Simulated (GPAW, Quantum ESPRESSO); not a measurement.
# Core-hole calculation of the Ti K edge in Ti (Titanium, Im-3m), part 2 of 4

Do two independent programs agree on the Ti K edge of Ti (Titanium, Im-3m)? The same cell and functional are run with XSpectra and with GPAW.

Quantum ESPRESSO 7.5 and GPAW 26.7.0; core-hole supercells, plane-wave PAW LDA.

So far. Step 2 (Ground state of the crystal (Quantum ESPRESSO)): The mesh shows no gap, so the system is treated as a metal and the core electron is put at the Fermi level (neutral cell). Step 3 (Spectrum without a core hole, Ti atom 1 (Quantum …): Main maxima below 30 eV (height): 0.3 eV (0.91), 6.7 eV (0.64), 13.0 eV (1.69), 15.5 eV (2.22), 16.7 eV (1.95), 22.2 eV (1.51), 23.6 eV (1.53) and 29.0 eV (1.72). A K edge sees empty p states, which here mix into the lowest empty bands, so that weight starts at the zero.

This is not the structure that Ti takes at ambient pressure and room temperature (hexagonal, No. 194); it is a model or a phase of other conditions.

### Step 6. The atom with a core hole (Quantum ESPRESSO)

Level of this step: all-electron atom with a core hole and its PAW potential, LDA, scalar-relativistic (Quantum ESPRESSO).

The final state has one core electron fewer, so a PAW data set is made for an atom with that hole.

The input, Ti.lda-nx-kjpaw-1sch.ld1.in:

```
&input
   title='Ti', zed=22., rel=1, iswitch=3, dft='PZ',
   config='1s1 2s2 2p6 3s2 3p6 4s2 4p0 3d3'
/
&inputp
   file_pseudopw='Ti.lda-nx-kjpaw-1sch.UPF', author='',
   lpaw=.true.,
   pseudotype=3,
   lloc=-1,
   rcloc=2.55,
   which_augfun='PSQ',
   rmatch_augfun_nc=.true.,
   nlcc=.true.,
   new_core_ps=.true.,
   rcore=1.3,
   tm=.true.,
   zval=5,
   lgipaw_reconstruction=.true., use_paw_as_gipaw=.true.
/
6
4S  1  0  2.00  0.00  2.00  2.75  0.0
4S  1  0  0.00  3.00  2.00  2.75  0.0
4P  2  1  0.00  0.00  2.00  2.75  0.0
4P  2  1  0.00  3.00  2.00  2.75  0.0
3D  3  2  3.00  0.00  1.20  2.30  0.0
3D  3  2  0.00  0.30  1.20  2.30  0.0
```

Run with:

```sh
> ld1.x < Ti.lda-nx-kjpaw-1sch.ld1.in > Ti.lda-nx-kjpaw-1sch.ld1.out
```

What it wrote:

```text
     [... banner and references ...]
PAW data will be used for GIPAW calculation
     --------------------------- All-electron run ----------------------------

     Ti
     scalar relativistic calculation

     atomic number is 22.00
     dft =PZ   lsd =0 sic =0 latt =0  beta=0.20 tr2=1.0E-14
     Exchange-correlation= PZ
                           (   1   1   0   0   0   0   0)
     mesh =1177 r(mesh) = 100.37945 a.u. xmin = -7.00 dx = 0.01250
     1 Ry =  13.60569312 eV, c = 137.03599908

     n l     nl                  e(Ry)          e(Ha)          e(eV)
     1 0     1S 1( 1.00)      -374.7178      -187.3589     -5098.2948
     2 0     2S 1( 2.00)       -42.9237       -21.4619      -584.0067
     2 1     2P 1( 6.00)       -36.8948       -18.4474      -501.9799
[...]
final scf error:  6.8E-15 reached in  33 iterations

     Etot =   -1338.010109 Ry,    -669.005054 Ha,  -18204.554937 eV

     Ekin =    1346.381453 Ry,     673.190727 Ha,   18318.452881 eV
     Encl =   -3262.443540 Ry,   -1631.221770 Ha,  -44387.805635 eV
     Eh   =     646.983832 Ry,     323.491916 Ha,    8802.663471 eV
     Exc  =     -68.931854 Ry,     -34.465927 Ha,    -937.865654 eV

     normalization and overlap integrals

     s(1S/1S) =  1.000000  <r> =   0.0688  <r2> =    0.0063  r(max) =   0.0455
     s(1S/2S) = -0.002286
     s(1S/3S) = -0.000832
     s(1S/4S) = -0.000225
     s(2S/2S) =  1.000000  <r> =   0.3148  <r2> =    0.1171  r(max) =   0.2616
[...]
s(2P/2P) =  1.000000  <r> =   0.2756  <r2> =    0.0935  r(max) =   0.2089
     s(2P/3P) = -0.000380
     s(2P/4P) = -0.000075
     s(3S/3S) =  1.000000  <r> =   0.9657  <r2> =    1.0774  r(max) =   0.8365
[...]
Ekin =    1346.381453 Ry,     673.190727 Ha,   18318.452881 eV
     Encl =   -3262.443540 Ry,   -1631.221770 Ha,  -44387.805635 eV
     Eh   =     646.983832 Ry,     323.491916 Ha,    8802.663471 eV
     Exc  =     -68.931854 Ry,     -34.465927 Ha,    -937.865654 eV

     normalization and overlap integrals

[...]
s(2S/4S) = -0.000126
     s(2P/2P) =  1.000000  <r> =   0.2756  <r2> =    0.0935  r(max) =   0.2089
     s(2P/3P) = -0.000380
     s(2P/4P) = -0.000075
     s(3S/3S) =  1.000000  <r> =   0.9657  <r2> =    1.0774  r(max) =   0.8365
     s(3S/4S) = -0.000071
     s(3P/3P) =  1.000000  <r> =   1.0196  <r2> =    1.2276  r(max) =   0.8470
     s(3P/4P) = -0.000044
     s(4S/4S) =  1.000000  <r> =   3.3753  <r2> =   13.1721  r(max) =   2.7772
     s(4P/4P) =  1.000000  <r> =   4.6040  <r2> =   25.0284  r(max) =   3.6563
     s(3D/3D) =  1.000000  <r> =   1.4254  <r2> =    2.7477  r(max) =   0.8794

     ------------------------ End of All-electron run ------------------------

     ---------------------- Testing the pseudopotential ----------------------

     Ti
     scalar relativistic calculation

     atomic number is 22.00   valence charge is  5.00
     dft = SLA  PZ   NOGX NOGC   lsd =0 sic =0 latt =0  beta=0.20 tr2=1.0E-14
     mesh =1177 r(mesh) = 100.37945 xmin = -7.00 dx = 0.01250

     n l     nl             e AE (Ry)        e PS (Ry)    De AE-PS (Ry)
[...]
2 1     4P   1( 0.00)       -0.11621       -0.11621       -0.00000
     3 2     3D   1( 3.00)       -0.41875       -0.41875        0.00000

     eps = 3.2E-18  iter =  4

     Etot =   -1338.010109 Ry,    -669.005054 Ha,  -18204.554937 eV
     Etotps =   -75.760071 Ry,     -37.880035 Ha,   -1030.768272 eV

     Ekin =      31.303198 Ry,      15.651599 Ha,     425.901701 eV
     Encl =     -49.203353 Ry,     -24.601676 Ha,    -669.445716 eV
     Ehrt =      11.071937 Ry,       5.535969 Ha,     150.641378 eV
     Ecxc =     -68.931853 Ry,     -34.465926 Ha,    -937.865634 eV
     (Ecc =     -16.136390 Ry,      -8.068195 Ha,    -219.546775 eV)

     ---------------------- End of pseudopotential test ----------------------
```

Wall time 0.73 s (1 MPI rank of Arm Neoverse V2, shared host); peak memory 0.12 GiB.

Removing the core electron and adding it to the valence shell costs the free atom 4972.0 eV.

### Step 7. Supercell with XCH, Ti atom 1 (Quantum ESPRESSO)

The holes are 5.7 Å apart. The excited electron is kept in the cell, where it fills the lowest empty states and screens the hole.

The input, scf.in:

```
&control
   calculation='scf', prefix='x', pseudo_dir='../pp', outdir='tmp', tprnfor=.true.
/
&system
   ibrav=0, nat=8, ntyp=2, nbnd=21
   ecutwfc=40, ecutrho=310
   occupations='smearing', smearing='mv', degauss=0.015
/
&electrons
   conv_thr=8.0e-08, electron_maxstep=120
   mixing_beta=0.5
/
ATOMIC_SPECIES
Ti0 1.0 Ti.lda-nx-kjpaw-1sch.UPF
Ti 1.0 Ti.lda-nx-kjpaw.UPF
CELL_PARAMETERS angstrom
  -3.28200000 3.28200000 3.28200000
  3.28200000 -3.28200000 3.28200000
  3.28200000 3.28200000 -3.28200000
ATOMIC_POSITIONS crystal
Ti0  0.00000000 0.00000000 0.00000000
Ti   0.00000000 0.00000000 0.50000000
Ti   0.00000000 0.50000000 0.00000000
Ti   0.50000000 0.00000000 0.00000000
Ti   0.00000000 0.50000000 0.50000000
Ti   0.50000000 0.00000000 0.50000000
Ti   0.50000000 0.50000000 0.00000000
Ti   0.50000000 0.50000000 0.50000000
K_POINTS automatic
6 6 6 0 0 0
```

Run with:

```sh
> OMP_NUM_THREADS=1 mpirun --oversubscribe --bind-to none -np 4 pw.x -nk 4 -in scf.in > scf.out
```

What it wrote:

```text
     [... banner and references ...]
[banner, memory and clock lines left out]
using ibrav=0 with symmetry is DISCOURAGED, use correct ibrav instead

     G-vector sticks info

     bravais-lattice index     =            0
     lattice parameter (alat)  =      10.7423  a.u.
     unit-cell volume          =     954.2723 (a.u.)^3
     number of atoms/cell      =            8
     number of atomic types    =            2
     number of electrons       =        33.00
     number of Kohn-Sham states=           21
     kinetic-energy cutoff     =      40.0000  Ry
     charge density cutoff     =     310.0000  Ry
     scf convergence threshold =      8.0E-08
     mixing beta               =       0.5000
     number of iterations used =            8  plain     mixing
     Exchange-correlation= SLA  PZ   NOGX NOGC
                           (   1   1   0   0   0   0   0)

     celldm(1)=  10.742320  celldm(2)=   0.000000  celldm(3)=   0.000000
     celldm(4)=   0.000000  celldm(5)=   0.000000  celldm(6)=   0.000000

     crystal axes: (cart. coord. in units of alat)
               a(1) = (  -0.577350   0.577350   0.577350 )
               a(2) = (   0.577350  -0.577350   0.577350 )
               a(3) = (   0.577350   0.577350  -0.577350 )

     reciprocal axes: (cart. coord. in units 2 pi/alat)
               b(1) = ( -0.000000  0.866025  0.866025 )
               b(2) = (  0.866025 -0.000000  0.866025 )
               b(3) = (  0.866025  0.866025  0.000000 )

     PseudoPot. #1 for Ti:     Pseudo is Projector augmented-wave + core cor, Zval =  5.0

     PseudoPot. #2 for Ti:     Pseudo is Projector augmented-wave + core cor, Zval =  4.0

[...]
Davidson diagonalization with overlap
     ethr =  3.92E-08,  avg # of iterations =  1.0

     total energy              =    -663.46339558 Ry
     estimated scf accuracy    <       0.00000956 Ry

     iteration # 48     ecut=    40.00 Ry     beta= 0.50
     Davidson diagonalization with overlap
     ethr =  2.90E-08,  avg # of iterations =  3.5

     End of self-consistent calculation

          k = 0.0000 0.0000 0.0000 (  4093 PWs)   bands (ev):

     1.5288   4.9573   4.9573   4.9597   4.9663   4.9663   4.9663   5.3242
     5.3242   6.8648   6.8648   6.8648   6.9523   6.9523   6.9523   8.2201
     8.2201   8.2201   8.4804   8.4804   8.4804

     [... bands of 15 further k-points ...]

     the Fermi energy is     7.3651 ev

!    total energy              =    -663.46339681 Ry
     total all-electron energy =    -13266.549021 Ry
     estimated scf accuracy    <       0.00000007 Ry
     smearing contrib. (-TS)   =       0.00161047 Ry
     internal energy E=F+TS    =    -663.46500728 Ry

     The total energy is F=E-TS. E is the sum of the following terms:
     one-electron contribution =      46.47661898 Ry
     hartree contribution      =       4.08375959 Ry
     xc contribution           =    -162.73765699 Ry
     ewald contribution        =     -80.09494790 Ry
     one-center paw contrib.   =    -471.19278096 Ry

     convergence has been achieved in  48 iterations

     Forces acting on atoms (cartesian axes, Ry/au):

     atom    1 type  1   force =    -0.00000000   -0.00000000    0.00000000
     atom    2 type  2   force =     0.00000000    0.00000000   -0.00000000
     atom    3 type  2   force =     0.00000000   -0.00000000    0.00000000
[...]
atom    7 type  2   force =     0.00000000   -0.00000000   -0.00000000
     atom    8 type  2   force =    -0.00000000   -0.00000000    0.00000000

     Total force =     0.000000     Total SCF correction =     0.000000

     XML data file, charge density, pseudopotentials, collected wavefunctions
```

Run time: 54 s. Hardware: 4 MPI ranks; peak memory 0.17 GiB.

Energy with the hole: -180500.595 eV, cores included.

### Step 8. Spectrum with XCH, Ti atom 1 (Quantum ESPRESSO)

The Lanczos recursion gives the spectrum without computing empty bands; each polarisation needs a run of its own on the full k mesh. xe0 is set between filled and empty states, and states below it are cut, here at the Fermi level, which holds the excited electron. The file of filecore holds the core orbital, taken from the hole-free data set.

The input, xspectra.in:

```
&input_xspectra
   calculation='xanes_dipole', edge='K'
   prefix='x', outdir='tmp', xiabs=1, xe0=7.3651
   xonly_plot=.false., x_save_file='xanes.sav'
   xniter=3000, xcheck_conv=20, xerror=0.005
   xcoordcrys=.false., xepsilon(1)=1, xepsilon(2)=0, xepsilon(3)=0
/
&plot
   xnepoint=413, xemin=-10, xemax=45, terminator=.true., cut_occ_states=.true.
   xgamma=0.4
/
&pseudos
   filecore='../Ti.wfc'
/
&cut_occ
   cut_desmooth=0.1, cut_stepl=0.05, cut_stepu=0.05, cut_ierror=1e-5
/
5 5 5 0 0 0
```

Run with:

```sh
> OMP_NUM_THREADS=1 mpirun --oversubscribe --bind-to none -np 4 xspectra.x -nk 4 -in xspectra.in > xspectra.out
```

What it wrote:

```text
     [... banner and references ...]
Reading input_file

     calculation: xanes_dipole

     xepsilon  [cartesian coordinates]:   1.000000   0.000000   0.000000

     xonly_plot: FALSE
        => complete calculation: Lanczos + spectrum plot

     filecore (core-wavefunction file): ../Ti.wfc

     main plot parameters:
        cut_occ_states: TRUE
        gamma_mode:  constant
        -> using xgamma [eV]:  0.40
        xemin [eV]: -10.00
        xemax [eV]:  45.00
        xnepoint:  413
        xe0 [eV]:   7.365100 (energy zero read in input file)

     WARNING: variable ef_r is obsolete

                      Reading SCF save directory: x.save

     tmp/x.save/

     Exchange-correlation= PZ
                           (   1   1   0   0   0   0   0)

     G-vector sticks info

                           Getting the Fermi energy

     From SCF save directory:
        ehomo [eV]:    7.7179 (highest occupied level)
        elumo [eV]:    7.7330 (lowest occupied level)
        ef    [eV]:    7.7179

     -> ef (in eV) will be written in x_save_file

                           Energy zero of the spectrum

     -> ef will NOT be used as energy zero of the spectrum
       (because xe0 read in input file)

     G-vector sticks info

     bravais-lattice index     =            0
     lattice parameter (alat)  =      10.7423  a.u.
     unit-cell volume          =     954.2723 (a.u.)^3
     number of atoms/cell      =            8
     number of atomic types    =            2
     number of electrons       =        33.00
     number of Kohn-Sham states=           21
     kinetic-energy cutoff     =      40.0000  Ry
     charge density cutoff     =     310.0000  Ry
     Exchange-correlation= PZ
                           (   1   1   0   0   0   0   0)

     celldm(1)=  10.742320  celldm(2)=   0.000000  celldm(3)=   0.000000
     celldm(4)=   0.000000  celldm(5)=   0.000000  celldm(6)=   0.000000

     crystal axes: (cart. coord. in units of alat)
               a(1) = (  -0.577350   0.577350   0.577350 )
               a(2) = (   0.577350  -0.577350   0.577350 )
               a(3) = (   0.577350   0.577350  -0.577350 )

     reciprocal axes: (cart. coord. in units 2 pi/alat)
               b(1) = ( -0.000000  0.866025  0.866025 )
               b(2) = (  0.866025 -0.000000  0.866025 )
               b(3) = (  0.866025  0.866025  0.000000 )

     PseudoPot. #1 for Ti:     Pseudo is Projector augmented-wave + core cor, Zval =  5.0

     PseudoPot. #2 for Ti:     Pseudo is Projector augmented-wave + core cor, Zval =  4.0

     atomic species   valence    mass     pseudopotential
     Ti0               5.00     1.00000     Ti( 1.00)
     Ti                4.00     1.00000     Ti( 1.00)

     48 Sym. Ops., with inversion, found

   Cartesian axes

     site n.     atom                  positions (alat units)
         1        Ti0    tau(   1) = (   0.0000000   0.0000000   0.0000000  )
         2        Ti     tau(   2) = (   0.2886751   0.2886751  -0.2886751  )
         3        Ti     tau(   3) = (   0.2886751  -0.2886751   0.2886751  )
         4        Ti     tau(   4) = (  -0.2886751   0.2886751   0.2886751  )
         5        Ti     tau(   5) = (   0.5773503   0.0000000   0.0000000  )
         6        Ti     tau(   6) = (   0.0000000   0.5773503   0.0000000  )
         7        Ti     tau(   7) = (   0.0000000   0.0000000   0.5773503  )
         8        Ti     tau(   8) = (   0.2886751   0.2886751   0.2886751  )

     number of k points=   125  Marzari-Vanderbilt smearing, width (Ry)=  0.0150

     Number of k-points >= 100: set verbosity='high' to print them.

     Dense  grid:    88047 G-vectors     FFT dimensions: (  64,  64,  64)

     Smooth grid:    32565 G-vectors     FFT dimensions: (  45,  45,  45)

     The potential is recalculated from file :
     tmp/x.save/charge-density

     Starting wfcs are   72 atomic wfcs
     Checking if some PAW data can be deallocated...

               Reading core wavefunction file for the absorbing atom

     ../Ti.wfc successfully read

                              Attributing the PAW radii
                     for the absorbing atom [units: Bohr radius]

        PAW proj 1: r_paw(l= 0)= 4.12  (1.5*r_cut)
        PAW proj 2: r_paw(l= 0)= 4.12  (1.5*r_cut)
        PAW proj 3: r_paw(l= 1)= 4.12  (1.5*r_cut)
        PAW proj 4: r_paw(l= 1)= 4.12  (1.5*r_cut)
        PAW proj 5: r_paw(l= 2)= 3.45  (1.5*r_cut)
        PAW proj 6: r_paw(l= 2)= 3.45  (1.5*r_cut)

        NB: The calculation will not necessary use all these r_paw values.
            - For a edge in the electric-dipole approximation,
              only the r_paw(l=1) values are used.
            - For a K edge in the electric-quadrupole approximation,
              only the r_paw(l=2) values are used.

            - For a L2 or L3 edge in the electric-quadrupole approximation,

              all projectors (s, p and d) are used.

                          Starting XANES calculation
                     in the electric dipole approximation

     Method of calculation based on the Lanczos recursion algorithm
        - STEP 1: Construction of a kpoint-dependent Lanczos basis,
          in which the Hamiltonian is tridiagonal (each 'iter'
          corresponds to the calculation of one more Lanczos vector)
        - STEP 2: Calculation of the cross-section as a continued fraction
          averaged over the k-points.

     ... Begin STEP 1 ...

        Radial transition matrix element(s) used in the calculation of the
        initial vector of the Lanczos basis (|tilde{phi}_abs> normalized)
        | For PAW proj. (l=1) #1: radial matrix element =   0.005710984
        | For PAW proj. (l=1) #2: radial matrix element =   0.009600194

NB: the    32 k-point are not all listed below because npool=  4
        |-------------------------------------------------------------
        ! k-point #     1:  ( 0.0000,  0.0000,  0.0000),  0.0160,   1
        |-------------------------------------------------------------
 okvan= T
        |   Norm of the initial Lanczos vector: 0.69695745E-02
        |   Estimated error at iter     20:   1.00605308
        |   Estimated error at iter     40:   0.77926623
        |   Estimated error at iter     60:   0.17318718
        |   Estimated error at iter     80:   0.09493268
        !   => CONVERGED at iter    100 with error=  0.00023118
        |-------------------------------------------------------------
        ! k-point #     2:  ( 0.1732,  0.1732,  0.0000),  0.0160,   1
        |-------------------------------------------------------------
 okvan= T
        |   Norm of the initial Lanczos vector: 0.69696222E-02
        |   Estimated error at iter     20:   1.00601665
[...]
!   => CONVERGED at iter    400 with error=  0.00253033
        |-------------------------------------------------------------
     [... 29 further k-points ...]
        ! k-point #    32:  ( 0.3464,  0.3464,  0.3464),  0.0160,   1
        |-------------------------------------------------------------
 okvan= T
        |   Norm of the initial Lanczos vector: 0.69697113E-02
[...]
|   Estimated error at iter    240:   0.01082209
        |   Estimated error at iter    260:   0.01520120
        |   Estimated error at iter    280:   0.01228535
        !   => CONVERGED at iter    300 with error=  0.00224551

     Results of STEP 1 successfully written in x_save_file
     x_save_file name:
     ->  xanes.sav
     x_save_file version:  2

     ... End STEP 1 ...

     ... Begin STEP 2 ...

     The spectrum is calculated using the following parameters:
        xe0 [eV]:    7.3651
        the occupied states are elimintate from the spectrum
        xemin [eV]: -10.00
        xemax [eV]:  45.00
        xnepoint:  413
        constant broadening parameter [eV]:    0.400
        Core level energy [eV]:  -4966.
         (from electron binding energy of neutral atoms in X-ray data booklet)

     Cross-section successfully written in xanes.dat

     ... End STEP 2 ...

                                END JOB XSpectra
```

Wall time 50 s (4 MPI ranks); peak memory 0.13 GiB; 3.3 min of CPU time.

The Ti K spectrum, Ti atom 1, excited-electron core hole (neutral cell) (energy from the energy zero of the input (xe0, at the border of filled and empty states); intensity scaled to a mean of 1 over the first 20 eV; the points at xe0, where the cut of filled states can leave a spike, are interpolated):

| E (eV) | intensity |
| --- | --- |
| -2.0 | 0.05 |
| -1.0 | 0.11 |
| 0.0 | 0.53 |
| 1.0 | 0.41 |
| 2.0 | 0.34 |
| 3.0 | 0.32 |
| 4.0 | 0.37 |
| 5.0 | 0.63 |
| 6.0 | 0.64 |
| 7.0 | 0.50 |
| 8.0 | 0.69 |
| 9.0 | 1.11 |
| 10.0 | 1.20 |
| 11.0 | 1.53 |
| 12.0 | 1.25 |
| 13.0 | 1.70 |
| 14.0 | 1.42 |
| 15.0 | 1.82 |
| 16.0 | 1.73 |
| 17.0 | 1.39 |
| 18.0 | 1.14 |
| 19.0 | 0.85 |
| 20.0 | 0.98 |
| 21.0 | 1.08 |
| 22.0 | 1.53 |
| 23.0 | 1.41 |
| 24.0 | 1.45 |
| 25.0 | 1.21 |
| 26.0 | 1.03 |
| 27.0 | 1.05 |
| 28.0 | 1.37 |
| 29.0 | 1.81 |
| 30.0 | 1.20 |
| 31.0 | 1.59 |
| 32.0 | 1.46 |

Main maxima below 30 eV (height): 0.4 eV (0.73), 6.6 eV (0.65), 11.2 eV (1.58), 12.8 eV (1.73), 15.4 eV (2.30), 16.6 eV (1.85), 23.6 eV (1.57) and 29.0 eV (1.83). A K edge sees empty p states. The weak features of the first eV are p character mixed into the empty d bands; the main 4p edge lies above them.

The total-energy difference is 4970.43 eV. One term is added: -22.68 eV, since the hole is spin-paired here and a spin-polarised one costs that much less in the free atom (computed apart). The photon energy is then 4947.75 eV. The tabulated edge of the element is 4966 eV. The functional leaves an error in such absolute values: in the free atom LDA prices this hole 13.2 eV below PBE (computed apart), and PBE is itself good to a few eV.

[end of part 2 of 4]

[Banner, clock and machine lines of the logs are left out without a mark of their own.]

[Logs are printed without paths, hosts, clocks, repeated set-up lines and the standing remarks that a program may print on its own settings, such as how far it seeks lower states.]

[Hosts, paths, dates, database ids (printed as entryN), source tags and the programs' standing remarks are cut or masked in the printed files.]

[Lists of maxima count a maximum above −3 eV only where it reaches 4 % of the highest in the window and stands out from its surroundings by 2 % of it (1.5 % where it reaches 55 %); shoulders and weaker maxima are passed over, and of the rest the first, up to two pre-edge ones and the few strongest are named.]
